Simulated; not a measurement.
# Stack of 2H-MoSe2 under Hf2CF2 MXene, shifted by a third of the diagonal in a perpendicular field, part 3 of 3

What dipole does a perpendicular field induce in the stack of 2H-MoSe2 under Hf2CF2 MXene, shifted by a third of the diagonal? A positive field points along +c.

Plane-wave DFT, PBE-D4, built-in PAW.

So far. Step 8 (Single point, field 0.3 V/Å): The dipole is 0.201 e·Å, 0.192 e·Å from its value without field. Step 9 (Response, atoms held): The induced dipole is that of a conductor 12.33 Å thick.

## (10) Field on, atoms free, field 0.1 V/Å

This step: plane-wave DFT, PBE-D4, built-in PAW.

Now the atoms may follow the field. A weak field makes forces of meV/Å to tens of meV/Å, so the force tolerance is set well below the usual one.

input.yaml

```yaml
crystal:
  lattice:
    - [3.2697658337, 0.0, 0.0]
    - [-1.6348829168, 2.8317002764, 0.0]
    - [0.0, 0.0, 29.3358329936]
  atoms:
    - { symbol: Se, position: [0.3333333333, 0.6666666667, 0.3067920383] }
    - { symbol: Mo, position: [0.0, 0.0, 0.3640121869] }
    - { symbol: Se, position: [0.3333333333, 0.6666666667, 0.4211281742] }
    - { symbol: F, position: [0.6666666667, 0.3333333333, 0.5198825337] }
    - { symbol: Hf, position: [0.0, 0.0, 0.5655570754] }
    - { symbol: C, position: [0.3333333333, 0.6666666667, 0.6064040282] }
    - { symbol: Hf, position: [0.6666666667, 0.3333333333, 0.6472290573] }
    - { symbol: F, position: [0.0, 0.0, 0.6932079617] }
kpoints:
  mp_grid: { grid: [12, 12, 1] }
hamiltonian:
  xc: pbe
  dispersion: d4
scf:
  occupations: { method: fermi_dirac, width: 0.02585 }
  convergence: { dr2_threshold: 1.0e-10 }
efield:
  axis: 3
  dipole_correction: true
  ramp_position: 0.97
  ramp_width: 0.06
  amplitude: 0.1
relax:
  f_tol: 0.001
  max_steps: 60
output:
  write_potential: true
  write_density: true
  volumetric_format: npy
```

Launch:

```console
dft run input.yaml --threads 4 --pin off --max-ram 6144MiB --backend cpu --events-out ev --progress --plain --runs-dir out
```

Numbers of over 12 decimals in the logs are rounded to 6 here.

The program printed:

```text
[...]
Crystal: 8 atoms, lattice volume = 271.620 Å³
Basis set: ecut = 420 eV, 5415 PW (Γ), exchange–correlation on 48×48×400 points (8 copies of the dense FFT grid, shifted against one another)
Bands: 70, of which v1, the nominal top of the filled ones, is band 58 counted from 1 (57 counted from 0)
Symmetry: 6 space group operations
[...]
k-points: 19 of 144 (time reversal used)
[...]
SCF iter   1: F=—  HF=-49219.969680 eV  |F-HF|=—  |Δ(HF+E_count)|=         —  Δρ=7.31e-2  dr2=4.00e1  ethr=3.10e-3  p=0.068 e·Å  D=4.52e-2 V/Å  ΔV_dip=-1.33 eV  dr2_dipole=4.62e0  V_vac-E_F(+/−)=7.01/5.64 eV  ⟨swp⟩=8.0  Hψ=5127  notcnv=0  defer=10
[...]
SCF iter  38: F=-49213.780202 eV  HF=-49213.780202 eV  |F-HF|=4.22e-10  |Δ(HF+E_count)|=  1.46e-11  Δρ=3.74e-8  dr2=1.53e-11  ethr=1.00e-12  p=0.066 e·Å  D=4.43e-2 V/Å  ΔV_dip=-1.30 eV  dr2_dipole=1.27e-12  V_vac-E_F(+/−)=4.46/3.06 eV  ⟨swp⟩=6.9  Hψ=6578  notcnv=0
SCF 1 converged in 38 iterations: F = -49213.780202 eV  dr2 = 1.53e-11
[...]
relax step   1: F+E_penalty+E_count = -49213.78020246 eV  Δ(F+E_penalty+E_count) = +0.000e0 eV  max|allowed force component| = 4.513e-2 eV/Å  Δτ_max = 0.0000 Å  (38 SCF iters, accepted)
[...]
SCF iter  10: F=-49213.780301 eV  HF=-49213.780301 eV  |F-HF|=6.55e-11  |Δ(HF+E_count)|=   2.00e-9  Δρ=1.40e-7  dr2=5.17e-11  ethr=1.00e-12  p=0.069 e·Å  D=4.61e-2 V/Å  ΔV_dip=-1.35 eV  dr2_dipole=1.79e-12  V_vac-E_F(+/−)=4.42/3.07 eV  ⟨swp⟩=6.9  Hψ=8702  notcnv=0
SCF 2 converged in 10 iterations: F = -49213.780301 eV  dr2 = 5.17e-11
relax step   2: F+E_penalty+E_count = -49213.78030146 eV  Δ(F+E_penalty+E_count) = -9.900e-5 eV  max|allowed force component| = 2.338e-2 eV/Å  Δτ_max = 0.0051 Å  (10 SCF iters, accepted)
SCF iter   1: F=—  HF=-49213.780611 eV  |F-HF|=—  |Δ(HF+E_count)|=         —  Δρ=1.44e-4  dr2=1.08e-4  ethr=1.35e-6  p=0.069 e·Å  D=4.61e-2 V/Å  ΔV_dip=-1.35 eV  dr2_dipole=1.65e-5  V_vac-E_F(+/−)=4.42/3.07 eV  ⟨swp⟩=2.4  Hψ=2299  notcnv=0  defer=73
[...]
SCF iter  10: F=-49213.780329 eV  HF=-49213.780329 eV  |F-HF|=0.00e0  |Δ(HF+E_count)|=   1.78e-9  Δρ=6.97e-8  dr2=1.80e-11  ethr=1.00e-12  p=0.068 e·Å  D=4.55e-2 V/Å  ΔV_dip=-1.34 eV  dr2_dipole=2.08e-12  V_vac-E_F(+/−)=4.43/3.07 eV  ⟨swp⟩=7.4  Hψ=7752  notcnv=0
SCF 3 converged in 10 iterations: F = -49213.780329 eV  dr2 = 1.80e-11
relax step   3: F+E_penalty+E_count = -49213.78032854 eV  Δ(F+E_penalty+E_count) = -2.708e-5 eV  max|allowed force component| = 1.890e-3 eV/Å  Δτ_max = 0.0024 Å  (10 SCF iters, accepted)
[...]
relax step   4: F+E_penalty+E_count = -49213.78032883 eV  Δ(F+E_penalty+E_count) = -2.890e-7 eV  max|allowed force component| = 2.021e-3 eV/Å  Δτ_max = 0.0010 Å  (9 SCF iters, accepted)
[...]
relax step   5: F+E_penalty+E_count = -49213.78032865 eV  Δ(F+E_penalty+E_count) = +1.810e-7 eV  max|allowed force component| = 2.715e-3 eV/Å  Δτ_max = 0.0008 Å  (10 SCF iters, rejected (line search))
SCF iter   1: F=—  HF=-49213.780594 eV  |F-HF|=—  |Δ(HF+E_count)|=         —  Δρ=2.23e-5  dr2=1.93e-6  ethr=1.79e-8  p=0.068 e·Å  D=4.55e-2 V/Å  ΔV_dip=-1.34 eV  dr2_dipole=2.96e-9  V_vac-E_F(+/−)=4.43/3.07 eV  ⟨swp⟩=2.0  Hψ=2340  notcnv=0  defer=72
[...]
SCF iter   8: F=-49213.780329 eV  HF=-49213.780329 eV  |F-HF|=2.91e-11  |Δ(HF+E_count)|=  9.39e-10  Δρ=1.09e-7  dr2=6.07e-11  ethr=1.00e-12  p=0.068 e·Å  D=4.55e-2 V/Å  ΔV_dip=-1.34 eV  dr2_dipole=1.70e-11  V_vac-E_F(+/−)=4.43/3.07 eV  ⟨swp⟩=7.1  Hψ=8422  notcnv=0
SCF 6 converged in 8 iterations: F = -49213.780329 eV  dr2 = 6.07e-11
relax step   6: F+E_penalty+E_count = -49213.78032911 eV  Δ(F+E_penalty+E_count) = -2.794e-7 eV  max|allowed force component| = 9.684e-5 eV/Å  Δτ_max = 0.0004 Å  (8 SCF iters, accepted)
[...]
the band table was solved once a step of the walk had ended and its energy, with any forces and stress, was formed, with the checks that follow a solve (6499 applications of the Hamiltonian). They found nothing against the state; the energy, forces and stress were not computed again (output.eigenvalues in the input reference)
[...]
SCF converged after 8 iterations
Free energy (F): -49213.780329 eV
[...]
Internal energy: -49213.775264 eV  (E = F + TS)
E sigma→0 (E₀):  -49213.777797 eV
Entropy (-TS):   -0.005065 eV (-0.633 meV/atom)
Fermi energy:    5.125390 eV
Dipole field:    D = 0.045516 V/Å  (p = 0.068322 e·Å, saw-weighted, corrected)
Work function:   not extracted (applied field tilts the vacuum); planar V_es + V_field profile in the machine report
[...]
--- Forces (eV/Å), atoms counted from 1 ---
  atom   1  Se    -0.00000000    -0.00000000     0.00005295
  atom   2  Mo     0.00000000     0.00000000    -0.00005454
  atom   3  Se    -0.00000000    -0.00000000    -0.00000971
  atom   4  F      0.00000000    -0.00000000    -0.00005223
  atom   5  Hf    -0.00000000     0.00000000     0.00009602
  atom   6  C     -0.00000000     0.00000000    -0.00005154
  atom   7  Hf     0.00000000    -0.00000000     0.00001481
  atom   8  F     -0.00000000     0.00000000    -0.00000228
  max |Σ_I F_I| component: 6.52e-6 eV/Å
--- Band table (eV; the first three rows and the last of 19) ---
  k-point 0: bands = [... 54 lower, 2.5375, 2.5375, 3.2401, 5.3997, 5.3997, 5.8077, 6.5750, 6.5750, ... 8 higher]
  k-point 1: bands = [... 54 lower, 2.3758, 2.6490, 3.2195, 5.0888, 5.5628, 5.8580, 6.2867, 6.3332, ... 8 higher]
  k-point 2: bands = [... 54 lower, 1.9923, 2.5808, 3.0786, 4.4747, 5.6753, 5.9804, 6.0305, 6.0389, ... 8 higher]
  k-point 18: bands = [... 54 lower, 1.3964, 1.4046, 3.6260, 5.2152, 5.6143, 6.1300, 6.3977, 6.4272, ... 8 higher]
--- Relaxed structure (6 steps of the walk, 5 accepted, 0 SCFs on fresh bases) ---
  F+E_penalty+E_count = -49213.78032911 eV   max|allowed force component| = 9.684e-5 eV/Å
  atoms:
    - { symbol: Se, position: [0.333333, 0.666667, 0.306802] }
[...]
- { symbol: Se, position: [0.333333, 0.666667, 0.421142] }
    - { symbol: F, position: [0.666667, 0.333333, 0.519825] }
[...]
- { symbol: C, position: [0.333333, 0.666667, 0.606438] }
    - { symbol: Hf, position: [0.666667, 0.333333, 0.647278] }
    - { symbol: F, position: [-1.855873313314124e-17, -3.240475740683539e-17, 0.693112] }
```

The job ended after 2 min (4 threads of Arm Neoverse N1, shared host; peak memory 0.91 GiB).

No atom moved by 0.005 Å in the relaxation.

Numbers from this step:

```yaml
energy_at_zero_smearing: -49213.7778 eV
dipole_along_the_normal: 0.06832 e·Å
```

The relaxation took 6 steps and lowered the energy by 1.3e-4 eV; the largest force on the free atoms ends at 9.7e-5 eV/Å.

The dipole is 0.0683 e·Å, 0.0593 e·Å from its value without field.

## (11) Relaxing in the field, field -0.1 V/Å

The opposite sign, again from the field-free geometry; the difference of the two cancels what relaxes without a field.

Changes to input.yaml since step 10:

```diff
@@ -27,3 +27,3 @@
   ramp_width: 0.06
-  amplitude: 0.1
+  amplitude: -0.1
 relax:
```

The program printed:

```text
[...]
Crystal: 8 atoms, lattice volume = 271.620 Å³
Basis set: ecut = 420 eV, 5415 PW (Γ), exchange–correlation on 48×48×400 points (8 copies of the dense FFT grid, shifted against one another)
Bands: 70, of which v1, the nominal top of the filled ones, is band 58 counted from 1 (57 counted from 0)
Symmetry: 6 space group operations
[...]
atoms:
    - { symbol: Se, position: [0.333333, 0.666667, 0.306757] }
[...]
- { symbol: Se, position: [0.333333, 0.666667, 0.421087] }
    - { symbol: F, position: [0.666667, 0.333333, 0.519925] }
[...]
- { symbol: C, position: [0.333333, 0.666667, 0.606396] }
    - { symbol: Hf, position: [0.666667, 0.333333, 0.647199] }
    - { symbol: F, position: [-1.8443797305764016e-17, -3.235617981033259e-17, 0.693312] }
[key lines of the parts left out:]
SCF converged after 10 iterations
Free energy (F): -49213.779292 eV
Fermi energy:    5.088454 eV
Dipole field:    D = -0.037134 V/Å  (p = -0.055741 e·Å, saw-weighted, corrected)
```

It took 83 s on 4 threads; peak memory 0.91 GiB.

Hardly anything moved in the relaxation; the energy changed by under 0.2 meV an atom.

This step gave:

| Item | Value |
| --- | --- |
| energy at zero smearing | -49213.7770 eV |
| dipole along the normal | -0.05574 e·Å |

The relaxation took 4 steps and lowered the energy by 8.8e-5 eV; the largest force on the free atoms ends at 6.8e-4 eV/Å.

The dipole is -0.0557 e·Å, -0.0647 e·Å from its value without field.

## (12) Response, atoms relaxed

This step: plane-wave DFT, PBE-D4, built-in PAW; response to a field along the normal, atoms relaxed.

The same analysis on the two relaxed runs holds the ionic part too; their mesh is coarser, so small differences from the held value can come from that.

This step gave:

| Property | Result |
| --- | --- |
| equivalent conductor thickness p/(ε₀AE) | 12.12 Å |

Dipole of the cell against applied field:

```tsv
applied field (V/Å)	dipole of the cell (e·Å)
-0.1000	-0.0557
0.1000	0.0683
```

Local field over the applied field, running mean. From the potentials at -0.1 and 0.1 V/Å; running mean over 2.5 Å. Table of local field over applied field by z:

```tsv
z (Å)	local field over applied field
4.5	0.998
5.0	0.995
5.5	0.985
6.0	0.962
6.5	0.909
7.0	0.813
7.5	0.625
8.0	0.441
8.5	0.263
9.0	0.156
9.5	0.0273
10.0	0.00692
10.5	0.0374
11.0	0.0323
11.5	-0.0114
12.0	0.0167
12.5	0.111
13.0	0.147
13.5	0.155
14.0	0.276
14.5	0.389
15.0	0.237
15.5	0.133
16.0	0.127
16.5	0.0356
17.0	-0.0517
17.5	-5.5e-4
18.0	-0.0202
18.5	-0.151
19.0	-0.0171
19.5	0.211
20.0	0.234
20.5	0.440
21.0	0.765
21.5	0.804
22.0	0.747
22.5	0.944
23.0	0.987
23.5	0.997
24.0	0.999
24.5	1.000
25.0	1.000
```

Electrons, planar mean, per unit field. The induced electron density by z:

```tsv
z (Å)	induced electron density (e/Å³ per V/Å)
4.5	8.5e-6
5.0	2.1e-5
5.5	6.8e-5
6.0	1.9e-4
6.5	4.9e-4
7.0	0.00114
7.5	0.00207
8.0	0.00119
8.5	-0.0119
9.0	-5.2e-5
9.5	0.0128
10.0	-0.00398
10.5	-0.00296
11.0	0.00522
11.5	-1.4e-4
12.0	-0.0286
12.5	0.0273
13.0	0.00748
13.5	4.5e-4
14.0	6.6e-4
14.5	0.00706
15.0	0.0247
15.5	-0.0250
16.0	-0.0282
16.5	-0.0141
17.0	0.0303
17.5	0.00201
18.0	-0.00364
18.5	-0.0460
19.0	0.00325
19.5	0.0549
20.0	0.0529
20.5	-0.0389
21.0	-0.0209
21.5	-0.00341
22.0	-6.8e-4
22.5	-1.6e-4
23.0	-3.9e-5
23.5	-8.5e-6
24.0	-2.0e-6
```

The induced dipole is that of a conductor 12.12 Å thick.

## (13) The same run with other settings: scf.n_extra_bands = 4

This step: plane-wave DFT, PBE-D4, built-in PAW.

A run with a changed input: it repeats the earlier run at 0.05 V/Å with scf.n_extra_bands to 4.

Changes to input.yaml since step 11:

```diff
@@ -15,3 +15,6 @@
 kpoints:
-  mp_grid: { grid: [12, 12, 1] }
+  mp_grid: { grid: [18, 18, 1] }
+  band_path:
+    path: [[0, 0, 0], [0.5, 0, 0], [0.33333333, 0.33333333, 0], [0, 0, 0]]
+    npoints: 16
 hamiltonian:
@@ -22,2 +25,3 @@
   convergence: { dr2_threshold: 1.0e-10 }
+  n_extra_bands: 4
 efield:
@@ -27,6 +31,3 @@
   ramp_width: 0.06
-  amplitude: -0.1
-relax:
-  f_tol: 0.001
-  max_steps: 60
+  amplitude: 0.05
 output:
```

The program printed:

```text
[...]
Crystal: 8 atoms, lattice volume = 271.620 Å³
Basis set: ecut = 420 eV, 5415 PW (Γ)
Bands: 62, of which v1, the nominal top of the filled ones, is band 58 counted from 1 (57 counted from 0)
Symmetry: 6 space group operations
[...]
k-points: 37 of 324 (time reversal used)
[...]
SCF iter   1: F=—  HF=-49219.962188 eV  |F-HF|=—  |Δ(HF+E_count)|=         —  Δρ=7.30e-2  dr2=3.88e1  ethr=3.10e-3  p=0.034 e·Å  D=2.26e-2 V/Å  ΔV_dip=-0.66 eV  dr2_dipole=4.18e0  V_vac-E_F(+/−)=6.65/5.97 eV  ⟨swp⟩=7.7  Hψ=9271  notcnv=0
[...]
SCF iter  27: F=-49213.784697 eV  HF=-49213.784697 eV  |F-HF|=1.46e-10  |Δ(HF+E_count)|=  7.28e-12  Δρ=7.27e-8  dr2=5.91e-11  ethr=1.00e-12  p=0.041 e·Å  D=2.70e-2 V/Å  ΔV_dip=-0.79 eV  dr2_dipole=1.44e-13  V_vac-E_F(+/−)=3.96/3.41 eV  ⟨swp⟩=2.6  Hψ=7184  notcnv=0
SCF 1 converged in 27 iterations: F = -49213.784697 eV  dr2 = 5.91e-11
[...]
SCF converged after 27 iterations
Free energy (F): -49213.784697 eV
[...]
Internal energy: -49213.779692 eV  (E = F + TS)
E sigma→0 (E₀):  -49213.782194 eV
Entropy (-TS):   -0.005004 eV (-0.626 meV/atom)
Fermi energy:    5.200902 eV
Dipole field:    D = 0.027040 V/Å  (p = 0.040588 e·Å, saw-weighted, corrected)
Work function:   not extracted (applied field tilts the vacuum); planar V_es + V_field profile in the machine report
[...]
--- Band table (eV; the first three rows and the last of 37) ---
  k-point 0: bands = [... 54 lower, 2.6023, 2.6023, 3.3029, 5.3481, 5.3481, 5.7573, 6.6186, 6.6396]
  k-point 1: bands = [... 54 lower, 2.5277, 2.6683, 3.2957, 5.1975, 5.4211, 5.7784, 6.4911, 6.6131]
  k-point 2: bands = [... 54 lower, 2.3283, 2.7323, 3.2561, 4.8472, 5.6355, 5.8461, 6.1589, 6.2134]
  k-point 36: bands = [... 54 lower, 1.3497, 1.4621, 3.6910, 5.2802, 5.5640, 6.1796, 6.3390, 6.3956]
```

Elapsed: 90 s, on 4 threads; peak memory 1.2 GiB; 5.9 min of CPU time.

Numbers from this step:

- energy at zero smearing: -49213.7822 eV
- dipole along the normal: 0.04059 e·Å

The electronic bands at the labelled points (eV, zero at the Fermi level):

```tsv
point	band 55	band 56	band 57	band 58	band 59	band 60	band 61	band 62
Γ	-2.60	-2.60	-1.90	0.15	0.15	0.56	1.42	1.44
halfway	-2.93	-2.84	-2.38	-1.42	0.28	0.79	1.02	1.11
M	-3.51	-2.42	-2.26	-2.09	0.49	0.88	2.03	2.46
halfway	-3.82	-3.51	-1.75	-1.25	0.42	1.17	1.54	1.79
K	-3.85	-3.74	-1.51	0.08	0.36	0.98	1.14	1.19
halfway	-3.23	-2.56	-2.25	-0.68	-0.17	0.08	0.74	0.84
Γ	-2.60	-2.60	-1.90	0.15	0.15	0.56	1.42	1.44
```

```tsv
quantity	this run	earlier run	difference
dipole along the normal (e·Å)	0.04059	0.04059	1.1e-6
```

The dipole moves by under 0.5 % or 5e-5 e·Å. The run took 27 SCF cycles against 41.

Of the bands kept, 2 cross the Fermi level on this path.

## (14) Varying the input

Another changed input: it repeats the earlier run at 0.05 V/Å with efield.amplitude from 0.05 to 0.3 and efield.dipole_correction from true to false.

Changes to input.yaml since step 13:

```diff
@@ -25,9 +25,8 @@
   convergence: { dr2_threshold: 1.0e-10 }
-  n_extra_bands: 4
 efield:
   axis: 3
-  dipole_correction: true
+  dipole_correction: false
   ramp_position: 0.97
   ramp_width: 0.06
-  amplitude: 0.05
+  amplitude: 0.3
 output:
```

The program printed:

```text
[...]
Crystal: 8 atoms, lattice volume = 271.620 Å³
Basis set: ecut = 420 eV, 5415 PW (Γ)
Bands: 70, of which v1, the nominal top of the filled ones, is band 58 counted from 1 (57 counted from 0)
Symmetry: 6 space group operations
[...]
k-points: 37 of 324 (time reversal used)
[...]
SCF iter   1: F=—  HF=-49214.964714 eV  |F-HF|=—  |Δ(HF+E_count)|=         —  Δρ=2.40e-2  dr2=6.67e1  ethr=1.77e-3  p=0.028 e·Å  V_vac-E_F(+/−)=8.19/0.69 eV  ⟨swp⟩=8.4  Hψ=10872  notcnv=0  defer=13
[...]
SCF iter  15: F=-49213.838480 eV  HF=-49213.838480 eV  |F-HF|=2.33e-10  |Δ(HF+E_count)|=  7.28e-12  Δρ=4.28e-8  dr2=1.78e-11  ethr=1.00e-12  p=0.353 e·Å  V_vac-E_F(+/−)=7.57/0.98 eV  ⟨swp⟩=14.1  Hψ=9720  notcnv=0
SCF 1 converged in 15 iterations: F = -49213.838480 eV  dr2 = 1.78e-11
[...]
SCF converged after 15 iterations
Free energy (F): -49213.838480 eV
[...]
Internal energy: -49213.832777 eV  (E = F + TS)
E sigma→0 (E₀):  -49213.835628 eV
Entropy (-TS):   -0.005703 eV (-0.713 meV/atom)
Fermi energy:    5.059087 eV
Dipole field:    D = 0.235421 V/Å  (p = 0.353383 e·Å, saw-weighted)
Work function:   not extracted (applied field tilts the vacuum); planar V_es + V_field profile in the machine report
[...]
--- Band table (eV; the first three rows and the last of 37) ---
  k-point 0: bands = [... 54 lower, 2.4258, 2.4258, 3.1071, 5.2118, 5.2118, 5.6303, 6.4577, 6.4577, ... 8 higher]
  k-point 1: bands = [... 54 lower, 2.3511, 2.4837, 3.1015, 5.0640, 5.2849, 5.6507, 6.3053, 6.4168, ... 8 higher]
  k-point 2: bands = [... 54 lower, 2.1514, 2.5367, 3.0658, 4.7156, 5.4995, 5.7191, 5.9513, 6.0315, ... 8 higher]
  k-point 36: bands = [... 54 lower, 1.2108, 1.2670, 3.5153, 5.1059, 5.4413, 5.9961, 6.2097, 6.2522, ... 8 higher]
```

Elapsed: 73 s, on 4 threads; peak memory 1.2 GiB.

```tsv
quantity	this run	earlier run	difference
dipole along the normal (e·Å)	0.3534	0.04059	0.31
```

The applied field differs, and the slope found earlier predicts a dipole of 0.198 e·Å; this run gives 0.353 e·Å, 0.16 e·Å more.

With the dipole correction off, the periodic images add a field of their own to the typed one.

These numbers are not those of the isolated slab.

## (15) Results

* gap without field: none
* work function, upper face: 3.59 eV
* step between the vacuum levels: -0.175 eV
* equivalent conductor thickness, atoms held: 12.3 Å
* equivalent conductor thickness, atoms relaxed: 12.1 Å

**Reading.** The induced dipole equals that of a perfect conductor 12.33 Å thick, while the outer atoms lie 11.34 Å apart. The two faces differ: the vacuum level above lies 0.18 eV lower than the one below. There is no gap over 0.03 eV, with or without the field. The main runs have no spin polarisation; a magnetic state could lie lower and would change these results. Spin-orbit coupling is left out, which matters for the bands of elements this heavy. The MXene's terminations sit over the metal atoms of its far layer; the site over carbon or nitrogen, which some compounds prefer, was not run.

[Logs are printed without paths, hosts, clocks, repeated set-up lines and the standing remarks that a program may print on its own settings, such as how far it seeks lower states.]

[Hosts, paths, dates, database ids (printed as entryN), source tags and the programs' standing remarks are cut or masked in the printed files.]

[Maps of the electrostatic potential energy from the program leave out the sawtooth potential of an applied field or a dipole correction, so their vacuum need not be flat; planar profiles and work functions include it.]
